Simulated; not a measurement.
# Moving the knobs of a GW run on MoSeS (2H monolayer (Janus))

Aim: change settings of a G0W0 run on MoSeS (2H monolayer (Janus)) and see what moves.

Program: an electronic-structure code. Level of theory: G0W0 on PBE, plane waves, PAW. Results are calculated unless marked as measured.

In doubt: GW ran without a cut-off Coulomb interaction for the vacuum (step 4), so the values of those runs are not to be relied on.

## Step 1: Starting point

The cell holds 3 atoms: 1 Mo, 1 S and 1 Se. Cell: a = 3.252 Å, b = 3.252 Å, c = 29.700 Å, α = 90.0°, β = 90.0°, γ = 120.0°. Vacuum lies along c.

Coordinates:

```cif
data_structure
_symmetry_space_group_name_H-M 'P 1'
_symmetry_Int_Tables_number 1
_cell_length_a 3.2516
_cell_length_b 3.2516
_cell_length_c 29.7000
_cell_angle_alpha 90.000
_cell_angle_beta 90.000
_cell_angle_gamma 120.000
_cell_volume 271.95
loop_
_atom_site_label
_atom_site_type_symbol
_atom_site_fract_x
_atom_site_fract_y
_atom_site_fract_z
_atom_site_occupancy
Mo1 Mo 0.33333 0.66667 0.50296 1
S2 S 0.66667 0.33333 0.55439 1
Se3 Se 0.66667 0.33333 0.44561 1
```

The structure was relaxed with PBE. The runs that relaxed it are not among those shown. The default PAW set here is soft_2. Its files were made with PBE. The Coulomb interaction is cut off across the vacuum.

## Step 2: The base run: 6×6×1 mesh, 331 empty bands, screening to 66 eV

G0W0 replaces the xc potential by the self-energy, built once from these orbitals. Only a window of levels is corrected, while the sums run over the empty bands that the input names.

Input file input.yaml:

```yaml
crystal:
  lattice:
    - [3.2516375211, 0.0, 0.0]
    - [-1.6258187606, 2.8160006972, 0.0]
    - [0.0, 0.0, 29.7]
  atoms:
    - { symbol: Mo, position: [0.3333333333, 0.6666666667, 0.5029600237] }
    - { symbol: S, position: [0.6666666667, 0.3333333333, 0.5543890732] }
    - { symbol: Se, position: [0.6666666667, 0.3333333333, 0.4456109268] }
  periodic: [true, true, false]
kpoints:
  mp_grid: { grid: [6, 6, 1] }
hamiltonian:
  xc: pbe
scf:
  occupations: { method: fixed }
gw:
  n_empty_bands: 331
  ecut_chi: 66.0
  qp_bands: [v2, c2]
  qp_kpoints: band_edges
  screening: { model: contour_deformation }
```

Started as:

```
$ dft run input.yaml --threads 3 --pin off --max-ram 92160MiB --backend cuda --events-out ev --progress --plain --runs-dir out --devices 1 --max-vram 13GiB
```

Numbers of over 12 decimals in the logs are rounded to 6 here.

What it wrote:

```text
GPUs: using 1 of 1 available (devices: 1).
Engine: dft, x86_64-unknown-linux-gnu
Pseudopotentials: kind: paw
Pseudopotential: Mo, paw, valence charge 14, recommended cutoff 420 eV (normal), Mo.paw
Pseudopotential: S, paw, valence charge 6, recommended cutoff 420 eV (normal), S.paw
Pseudopotential: Se, paw, valence charge 16, recommended cutoff 420 eV (normal), Se.paw
Functional definition: PBE
  parameter kappa = 0.804
  parameter beta = 0.066725
  exchange = pbe_x(kappa = kappa, mu = beta*pi^2/3)
  correlation = pbe_c(beta = beta)
device memory: the entry about to start is reckoned to put 2.3 GiB on a device that reports 53.2 GiB free (of which the cap on the GPU budget leaves the run 13.0 GiB)
GPU FFT provider: cuFFT
GPU libraries: cuBLAS 13.8.2, cuFFT 12.4.0, cuSOLVER 12.3.4
Crystal: 3 atoms, lattice volume = 271.951 Å³
Basis set: ecut = 420 eV, 5427 PW (Γ)
Bands: 22, of which v1, the nominal top of the filled ones, is band 18 counted from 1 (17 counted from 0)
Symmetry: 6 space group operations
Space group: P3m1 (ITA 156), of the structure as read, at distance tolerance 6.5e-5 Å
k-points: 7 of 36 (time reversal used)
Non-local potential: Mo, projectors of the file, l = 0: 3, l = 1: 2, l = 2: 2, l = 3: 1
Non-local potential: S, projectors of the file, l = 0: 2, l = 1: 2, l = 2: 2
Non-local potential: Se, projectors of the file, l = 0: 2, l = 1: 2, l = 2: 3, l = 3: 1
PAW form: soft (Blöchl's): semilocal exchange-correlation on the pseudo side does not see the compensation charge
PAW one-centre angular grid: Mo, 590 points (default); XC on 64 Gauss nodes
PAW one-centre angular grid: S, 110 points (default); XC on 64 Gauss nodes
PAW one-centre angular grid: Se, 590 points (default); XC on 64 Gauss nodes
Initial density: superposition of atomic densities (neutral atoms: chi_scale 0, normalization atom), corrected by the library's trained network
Initial wavefunctions: pseudopotential atomic-orbital guess
GPU buffer pool allocated for 115200 grid points (all kernels)
GPU transforms: local potential and band sums: pruned to the plane-wave sphere, on 24×24×200
Functional: x = pbe(κ = 0.804, μ = 0.219515), c = pbe(β = 0.066725)
SCF iter   1: F=—  HF=-11329.494871 eV  |F-HF|=—  |Δ(HF+E_count)|=         —  Δρ=2.94e-3  dr2=1.43e-1  ethr=1.77e-3  ⟨swp⟩=7.0  Hψ=810  notcnv=0  defer=13
preconditioner: auto → Resta (q_TF=auto, 1.948 Å⁻¹)  ε∞=2.5  [insulator: Δε(μ)=1.514 eV  Ē_g=7.811 eV  n_scr=18 (ndim 8)  ℏωp=9.6 eV  f_vac=0.763  ε∞_Penn≈2.5  vacuum switching on, ρ_ref=4.4e-3 e/Å³]
SCF iter   2: F=—  HF=-11329.520762 eV  |F-HF|=—  |Δ(HF+E_count)|=   2.59e-2  Δρ=3.69e-3  dr2=3.64e-1  ethr=3.97e-4  ⟨swp⟩=4.3  Hψ=339  notcnv=0  defer=14  recentre
[...]
NSCF: frozen V_eff on 7 k-points
G₀W₀ screening: q 1/7
[... further progress lines ...]
SCF converged after 9 iterations
Free energy (F): -11329.493235 eV
Harris-Foulkes:  -11329.493235 eV  (|F-HF|=7.53e-8)
Internal energy: -11329.493235 eV  (E = F + TS)
E sigma→0 (E₀):  -11329.493235 eV
Fermi energy:    -5.642072 eV
--- Per-component energies (eV) ---
  E_band       = -1096.952583
  E_kinetic    = 666.489764
  E_local      = -79535.529791  (includes V_loc(G=0)·N_el)
  E_nonlocal   = -424.523512
  E_hartree    = 39270.736403
  E_xc         = -385.131753
  E_vxc        = -415.072881  (∫ρ·V_xc dr)
  E_paw        = -5712.748466  (= ΣΔE_a)
  E_vpaw       = 70.196423  (= ΣTr[D̂ρ^β])
  E_aug_tail   = -0.000558  (compensation charges beyond the density's cutoff)
  E_ewald      = 34791.214679
  E_smearing   = -0.000000  (= −TS)
  E_closure    = 0.000000  (closes the sum)
  Σ components = -11329.493235   (vs F -11329.493235, Δ=0.00e0)
--- Band table (eV; the first three rows and the last of 7) ---
  k-point 0: bands = [... 14 lower, -7.5295, -6.8453, -6.8453, -5.6421, -2.8445, -2.8445, -2.5204, -2.5204]
  k-point 1: bands = [... 14 lower, -7.8895, -7.2053, -6.7722, -5.8845, -3.5226, -3.0863, -3.0002, -2.2893]
  k-point 2: bands = [... 14 lower, -8.3173, -7.3117, -6.7585, -6.5294, -3.5672, -3.5266, -2.3956, -1.6627]
  k-point 6: bands = [... 14 lower, -9.0937, -8.5162, -7.7322, -5.6560, -4.0929, -2.8046, -2.3456, -1.0589]
--- G₀W₀: contour deformation, 7 samples at zero and on the imaginary axis and 2 off it, 36 q-points, 331 empty bands' worth ---
  eigenvalues of the whole cell's RPA ε∞ on this k-mesh (on a slab, of 1 + 4πα/V) = 1.1735, 4.2724, 4.2724; static W/v taken at q = 0 is 0.447104
  bands read: the sum over 349 bands ends inside a degenerate multiplet in 1 slot, whose members it reads at an even weight; the widest, k=0: bands 349 to 350 (counted from 1) at 1/2 each
  gw.qp_kpoints: band_edges: 7 of 7 stored k-points solved, in 1 pass; an edge of the gap read off the rows below is read off those points alone
    ik  band        ε_KS         Σx   Σc(E_QP)       V_xc       Z   E_QP_lin       E_QP  E_QP is
     0    17     -6.8453   -20.0847     1.3725   -18.7481  0.7116    -6.8094    -6.8093  root
     0    18     -5.6421   -18.4710     0.9255   -17.5386  0.7102    -5.6490    -5.6490  root
     0    19     -2.8445   -13.7900    -3.9063   -18.4322  0.7093    -2.0856    -2.1086  root
     0    20     -2.8445   -13.7900    -3.9063   -18.4322  0.7093    -2.0856    -2.1086  root
     1    17     -6.7722   -17.8530     1.9493   -15.6104  0.7201    -7.0685    -7.0656  root
     1    18     -5.8845   -18.9870     1.1422   -17.8479  0.7069    -5.8814    -5.8814  root
     1    19     -3.5226   -13.2703    -3.6590   -17.5787  0.7185    -2.8571    -2.8731  root
     1    20     -3.0863   -13.6807    -4.0391   -18.4685  0.7146    -2.3144    -2.3376  root
[...]
6    17     -7.7322   -19.6406     2.6325   -16.8200  0.6807    -7.9217    -7.9203  root
     6    18     -5.6560   -19.0988     0.4956   -18.7028  0.7111    -5.5566    -5.5564  root
     6    19     -4.0929   -16.0004    -3.5896   -20.3757  0.7064    -3.2855    -3.3073  root
     6    20     -2.8046   -12.9855    -4.2194   -17.9358  0.7129    -2.0503    -2.0737  root
```

The job ended after 23 s (1 × NVIDIA H100 80GB HBM3 (shared by 6 runs) with 3 threads of AMD EPYC 7R13 (Zen 3), shared host; peak memory 1.5 GiB).

Reading the cycles: dr2 is the Hartree energy of the density residual (eV), the measure of convergence; HF is the Harris–Foulkes estimate of the energy, which meets the free energy F at convergence.

Numbers from this step:

```yaml
bands_summed: 349
plane_waves_in_the_screening_matrix: 327
q_points_in_the_mesh: 36
g0w0_gap_on_the_mesh: 2.249 eV
k_of_the_valence_top: 0.3333, 0.3333, 0
k_of_the_conduction_bottom: 0.3333, 0.3333, 0
starting_gap_on_the_mesh: 1.549 eV
z_at_the_valence_top: 0.7111
z_at_the_conduction_bottom: 0.7064
least_direct_g0w0_gap_on_the_computed_points: 2.249 eV
```

The gap on the mesh goes from 1.55 eV to 2.25 eV, a correction of +0.70 eV. Between the two edge states, bare exchange in place of the xc potential would open the gap by 4.77 eV, and correlation takes back 4.09 eV.

## Step 3: Variant: taller cell

The cell differs from the one that the last finished run ended in (c 29.700 → 41.700 Å).

Input file input.yaml:

```yaml
crystal:
  lattice:
    - [3.2516375211, 0.0, 0.0]
    - [-1.6258187606, 2.8160006972, 0.0]
    - [0.0, 0.0, 41.7]
  atoms:
    - { symbol: Mo, position: [0.3333333333, 0.6666666667, 0.5021082183] }
    - { symbol: S, position: [0.6666666667, 0.3333333333, 0.5387375414] }
    - { symbol: Se, position: [0.6666666667, 0.3333333333, 0.4612624586] }
  periodic: [true, true, false]
kpoints:
  mp_grid: { grid: [6, 6, 1] }
hamiltonian:
  xc: pbe
scf:
  occupations: { method: fixed }
gw:
  n_empty_bands: 464
  ecut_chi: 66.0
  qp_bands: [v2, c2]
  qp_kpoints: band_edges
  screening: { model: contour_deformation }
```

What it wrote:

```text
GPUs: using 1 of 1 available (devices: 1).
[...]
GPU FFT provider: cuFFT
GPU libraries: cuBLAS 13.8.2, cuFFT 12.4.0, cuSOLVER 12.3.4
Crystal: 3 atoms, lattice volume = 381.831 Å³
Basis set: ecut = 420 eV, 7603 PW (Γ)
Bands: 22, of which v1, the nominal top of the filled ones, is band 18 counted from 1 (17 counted from 0)
Symmetry: 6 space group operations
[...]
k-points: 7 of 36 (time reversal used)
[...]
GPU buffer pool allocated for 165888 grid points (all kernels)
[...]
SCF iter   1: F=—  HF=-11329.495412 eV  |F-HF|=—  |Δ(HF+E_count)|=         —  Δρ=2.48e-3  dr2=1.42e-1  ethr=1.77e-3  ⟨swp⟩=7.7  Hψ=873  notcnv=0  defer=13
[...]
SCF iter   9: F=-11329.493279 eV  HF=-11329.493279 eV  |F-HF|=2.27e-8  |Δ(HF+E_count)|=   9.51e-7  Δρ=2.14e-6  dr2=2.94e-8  ethr=2.78e-10  ⟨swp⟩=11.4  Hψ=943  notcnv=0
SCF 1 converged in 9 iterations: F = -11329.493279 eV  dr2 = 2.94e-8
[...]
NSCF: frozen V_eff on 7 k-points
[...]
G₀W₀ screening: q 1/7
[... further progress lines ...]
SCF converged after 9 iterations
Free energy (F): -11329.493279 eV
[...]
Internal energy: -11329.493279 eV  (E = F + TS)
E sigma→0 (E₀):  -11329.493279 eV
Fermi energy:    -5.642081 eV
[...]
--- Band table (eV; the first three rows and the last of 7) ---
  k-point 0: bands = [... 14 lower, -7.5295, -6.8452, -6.8452, -5.6421, -2.8445, -2.8445, -2.5203, -2.5203]
  k-point 1: bands = [... 14 lower, -7.8895, -7.2053, -6.7722, -5.8845, -3.5226, -3.0863, -3.0002, -2.2892]
  k-point 2: bands = [... 14 lower, -8.3173, -7.3117, -6.7585, -6.5294, -3.5672, -3.5266, -2.3956, -1.6627]
  k-point 6: bands = [... 14 lower, -9.0937, -8.5161, -7.7322, -5.6560, -4.0930, -2.8045, -2.3456, -1.0589]
[...]
0    17     -6.8452   -20.0848     1.3713   -18.7481  0.7116    -6.8106    -6.8106  root
     0    18     -5.6421   -18.4709     0.9239   -17.5385  0.7102    -5.6506    -5.6506  root
     0    19     -2.8445   -13.7900    -3.9073   -18.4322  0.7093    -2.0866    -2.1096  root
     0    20     -2.8445   -13.7900    -3.9073   -18.4322  0.7093    -2.0866    -2.1096  root
     1    17     -6.7722   -17.8530     1.9482   -15.6103  0.7201    -7.0695    -7.0666  root
     1    18     -5.8845   -18.9870     1.1406   -17.8479  0.7069    -5.8830    -5.8830  root
     1    19     -3.5226   -13.2702    -3.6601   -17.5786  0.7185    -2.8583    -2.8743  root
     1    20     -3.0863   -13.6805    -4.0403   -18.4683  0.7147    -2.3158    -2.3389  root
[...]
6    17     -7.7322   -19.6406     2.6315   -16.8200  0.6807    -7.9227    -7.9213  root
     6    18     -5.6560   -19.0989     0.4943   -18.7029  0.7111    -5.5579    -5.5577  root
     6    19     -4.0930   -16.0005    -3.5915   -20.3757  0.7064    -3.2877    -3.3093  root
     6    20     -2.8045   -12.9856    -4.2206   -17.9358  0.7129    -2.0516    -2.0749  root
```

Elapsed: 36 s, on 1 × NVIDIA H100 80GB HBM3 (shared by 6 runs) with 3 threads; peak memory 1.9 GiB; 57 s of CPU time.

The G0W0 gap on the mesh is 2.248 eV.

Against the base:

```
        setting  base  variant
    empty bands   331      464
cell height (Å)  29.7     41.7
```

```
                                    quantity  variant   base
                    starting gap on the mesh    1.549  1.549
                        G0W0 gap on the mesh    2.248  2.249
least direct G0W0 gap on the computed points    2.248  2.249
                        Z at the valence top    0.711  0.711
                  Z at the conduction bottom    0.706  0.706
```

## Step 4: Variant: repeated sheets, Coulomb interaction not cut

The cell differs from the one that the last finished run ended in (c 41.700 → 27.200 Å).

Input file input.yaml:

```yaml
crystal:
  lattice:
    - [3.2516375211, 0.0, 0.0]
    - [-1.6258187606, 2.8160006972, 0.0]
    - [0.0, 0.0, 27.2]
  atoms:
    - { symbol: Mo, position: [0.3333333333, 0.6666666667, 0.5032320846] }
    - { symbol: S, position: [0.6666666667, 0.3333333333, 0.5593880689] }
    - { symbol: Se, position: [0.6666666667, 0.3333333333, 0.4406119311] }
  periodic: [true, true, true]
kpoints:
  mp_grid: { grid: [6, 6, 1] }
hamiltonian:
  xc: pbe
scf:
  occupations: { method: fixed }
gw:
  n_empty_bands: 303
  ecut_chi: 66.0
  qp_bands: [v2, c2]
  qp_kpoints: band_edges
  screening: { model: contour_deformation }
```

What it wrote:

```text
GPUs: using 1 of 1 available (devices: 1).
[...]
GPU FFT provider: cuFFT
GPU libraries: cuBLAS 13.8.2, cuFFT 12.4.0, cuSOLVER 12.3.4
Crystal: 3 atoms, lattice volume = 249.060 Å³
Basis set: ecut = 420 eV, 4987 PW (Γ)
Bands: 22, of which v1, the nominal top of the filled ones, is band 18 counted from 1 (17 counted from 0)
Symmetry: 6 space group operations
[...]
k-points: 7 of 36 (time reversal used)
[...]
GPU buffer pool allocated for 110592 grid points (all kernels)
[...]
SCF iter   1: F=—  HF=-11329.487370 eV  |F-HF|=—  |Δ(HF+E_count)|=         —  Δρ=2.69e-3  dr2=4.11e-2  ethr=1.77e-3  ⟨swp⟩=5.3  Hψ=661  notcnv=0  defer=8
[...]
SCF iter   8: F=-11329.493962 eV  HF=-11329.493962 eV  |F-HF|=1.34e-8  |Δ(HF+E_count)|=   2.08e-7  Δρ=3.51e-6  dr2=6.17e-8  ethr=2.78e-10  ⟨swp⟩=7.9  Hψ=625  notcnv=0
SCF 1 converged in 8 iterations: F = -11329.493962 eV  dr2 = 6.17e-8
[...]
G₀W₀ screening: q 1/7
[... further progress lines ...]
SCF converged after 8 iterations
Free energy (F): -11329.493962 eV
[...]
Internal energy: -11329.493962 eV  (E = F + TS)
E sigma→0 (E₀):  -11329.493962 eV
Fermi energy:    -1.788329 eV
[...]
--- Band table (eV; the first three rows and the last of 7) ---
  k-point 0: bands = [... 14 lower, -3.6708, -2.9885, -2.9885, -1.7883, 1.0107, 1.0107, 1.3373, 1.3373]
  k-point 1: bands = [... 14 lower, -4.0344, -3.3480, -2.9135, -2.0306, 0.3363, 0.7674, 0.8561, 1.5673]
  k-point 2: bands = [... 14 lower, -4.4617, -3.4540, -2.9016, -2.6745, 0.2906, 0.3299, 1.4601, 2.1936]
  k-point 6: bands = [... 14 lower, -5.2374, -4.6605, -3.8763, -1.7994, -0.2365, 1.0519, 1.5112, 2.7979]
[...]
0    17     -2.9885   -20.1032     1.4348   -18.7486  0.7117    -2.9086    -2.9083  root
     0    18     -1.7883   -18.4886     0.9847   -17.5376  0.7102    -1.7546    -1.7545  root
     0    19      1.0107   -13.7808    -3.9288   -18.4346  0.7093     1.7571     1.7356  root
     0    20      1.0107   -13.7808    -3.9288   -18.4346  0.7093     1.7571     1.7356  root
     1    17     -2.9135   -17.8706     2.0090   -15.6076  0.7202    -3.1696    -3.1675  root
     1    18     -2.0306   -19.0016     1.1988   -17.8503  0.7069    -1.9831    -1.9830  root
     1    19      0.3363   -13.2563    -3.6853   -17.5846  0.7184     0.9945     0.9793  root
     1    20      0.7674   -13.6642    -4.0603   -18.4627  0.7149     1.5272     1.5056  root
[...]
6    17     -3.8763   -19.6628     2.6888   -16.8204  0.6807    -4.0308    -4.0299  root
     6    18     -1.7994   -19.1104     0.5561   -18.7035  0.7112    -1.6506    -1.6501  root
     6    19     -0.2365   -15.9966    -3.6065   -20.3755  0.7065     0.5559     0.5359  root
     6    20      1.0519   -12.9657    -4.2454   -17.9361  0.7130     1.7991     1.7768  root
```

Run time: 18 s. Hardware: 1 × NVIDIA H100 80GB HBM3 (shared by 6 runs) with 3 threads; peak memory 1.4 GiB.

Against the base:

```
        setting               base  variant
    empty bands                331      303
cell height (Å)               29.7     27.2
Coulomb cut-off  across the vacuum     none
```

```
                                    quantity  variant   base
                    starting gap on the mesh    1.552  1.549
                        G0W0 gap on the mesh    2.186  2.249
least direct G0W0 gap on the computed points    2.186  2.249
                        Z at the valence top    0.711  0.711
                  Z at the conduction bottom    0.706  0.706
```

## Step 5: Outcome

| Property | Result |
| --- | --- |
| base | 2.25 eV, 23 s |
| taller cell | 2.25 eV, 36 s |
| repeated sheets, Coulomb interaction not cut | 2.19 eV, 18 s |

In words: Taller cell: the gap moves by −0.001 eV. The variant differs from the base in empty bands and cell height together, so the change can't be laid to one of them. Repeated sheets, Coulomb interaction not cut: the gap moves by −0.06 eV; such settings are too crude to quote. The variant differs from the base in empty bands, cell height and Coulomb cut-off together, so the change can't be laid to one of them. All runs here use a coarse mesh and modest cutoffs; they test settings and are not final values. The mesh in the plane is coarse for a sheet; gap and any exciton binding can still move on denser ones. The many-body steps are scalar-relativistic: spin-orbit coupling is not in them.

[Paths, hosts, dates, memory and timing lines, banners, echoed tables and standing remarks are left out of the program output.]

[Logs are printed without paths, hosts, clocks, repeated set-up lines and the standing remarks that a program may print on its own settings, such as how far it seeks lower states.]

[Runs of the session that timed out or met a known fault of the program may be left out.]

[Cells called generated may have been cut or substituted from an entry of the Crystallography Open Database or the Materials Project.]

[Hosts, paths, dates, database ids (printed as entryN), source tags and the programs' standing remarks are cut or masked in the printed files.]
